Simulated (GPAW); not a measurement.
# Foreign atoms in a relaxed Ag chain: which ones block the current?

One atom thick, a chain of Ag offers 1 channel a spin at the Fermi level. How much of the current survives when a foreign atom sits in the chain or at its side?

How it was computed: GPAW 26.7.0 in a basis of numerical atomic orbitals with PAW setups; lead and junction are solved self-consistently in repeated cells 9 Å or more across, their Hamiltonian and overlap matrices go into Green's functions with semi-infinite leads (ASE), and T is the Landauer transmission at zero bias, at the junction cell's Fermi level, for one spin or as the mean of both where a run is spin-polarised. Basis dzp and PBE unless a column says otherwise. The atoms between the held lead ends were first relaxed in the dzp basis, within the symmetry of the start (GPAW, PBE, forces under 0.05 eV/Å; an orbital basis tends to overbind); the leads kept an estimated spacing and the cell its length.

The runs side by side:

```
atom                              place  T, dzp     T↑     T↓  T, minimal basis
  Co                        two in line   0.986  0.979  0.993             0.983
  Mg  in line, replacing one chain atom   0.969      -      -             0.972
  Mg                        two in line   0.952      -      -             0.965
   C  in line, replacing one chain atom   0.704      -      -             0.695
   P  in line, replacing one chain atom   0.588      -      -             0.566
   C                        two in line   0.203      -      -             0.233
  Zn                    beside one bond  0.0244      -      -            0.0282
```

What this shows: T at the Fermi level runs from 0.986 (Co ×2 in line) down to 0.0244 (Zn beside), against 1 open channel a spin in the clean chain. The minimal basis misses the dzp value by a median factor of 1.01 and by 1.2 at worst, to be set beside the factor of 40.4 between the ends of the table.

Caveats: An evenly spaced straight chain is an idealisation of an electrode: free chains dimerise or zigzag, and their density of states has sharper edges than a bulk metal's. Once the lead is aligned to the junction's end layer, its own Fermi level lies within 0.01 eV of the zero used here in the dzp runs. Only 1 of the runs were spin-polarised; the others may miss a magnetic state. Spin-polarised runs started from parallel moments; another order may lie lower. Element, place and number of foreign atoms change together from row to row, so the order can't be credited to the element alone. T at one energy can sit on the flank of a resonance and move with small shifts of the Fermi level. Junctions whose dzp lead is shut at the Fermi level or whose end layer misses the lead by over 0.25 eV were left out, as were H in line (its neighbours overlap directly) and, where atoms were relaxed, moves over 0.6 Å, which change the site.

Wall times in the study that this comes from, which may hold more runs than are used here (GPAW, transmission, k-mesh 1×1×2, transverse mesh 1×1), on shared hosts:

| level | formula | atoms | basis | hardware | wall time |
| --- | --- | --- | --- | --- | --- |
| PBE, LCAO, spin-polarised | CoAg7 | 16 | dzp | 1 thread of Arm Neoverse V1 | 5.4 min |
| PBE, LCAO, spin-polarised | CoAg7 | 16 | sz(dzp) | 1 thread of Arm Neoverse V1 | 2.4 min |
| PBE, LCAO | MgAg14 | 15 | dzp | 1 thread of Arm Neoverse V1 | 3.3 min |
| PBE, LCAO | MgAg14 | 15 | sz(dzp) | 1 thread of Arm Neoverse V1 | 85 s |
| PBE, LCAO | MgAg7 | 16 | dzp | 1 thread of Arm Neoverse V1 | 1.9 min |
| PBE, LCAO | MgAg7 | 16 | sz(dzp) | 1 thread of Arm Neoverse V1 | 46 s |
| PBE, LCAO | Ag14C | 15 | dzp | 1 thread of Arm Neoverse V2 | 1.8 min |
| PBE, LCAO | Ag14C | 15 | sz(dzp) | 1 thread of Arm Neoverse V2 | 44 s |
| PBE, LCAO | Ag14P | 15 | dzp | 1 thread of Arm Neoverse V2 | 1.8 min |
| PBE, LCAO | Ag14P | 15 | sz(dzp) | 1 thread of Arm Neoverse V2 | 62 s |
| PBE, LCAO | Ag7C | 16 | dzp | 1 thread of Arm Neoverse V1 | 2.2 min |
| PBE, LCAO | Ag7C | 16 | sz(dzp) | 1 thread of Arm Neoverse V1 | 54 s |
| PBE, LCAO | ZnAg14 | 15 | dzp | 1 thread of Arm Neoverse V2 | 1.7 min |
| PBE, LCAO | ZnAg14 | 15 | sz(dzp) | 1 thread of Arm Neoverse V2 | 39 s |

[Logs are printed without paths, hosts, clocks, repeated set-up lines and the standing remarks that a program may print on its own settings, such as how far it seeks lower states.]
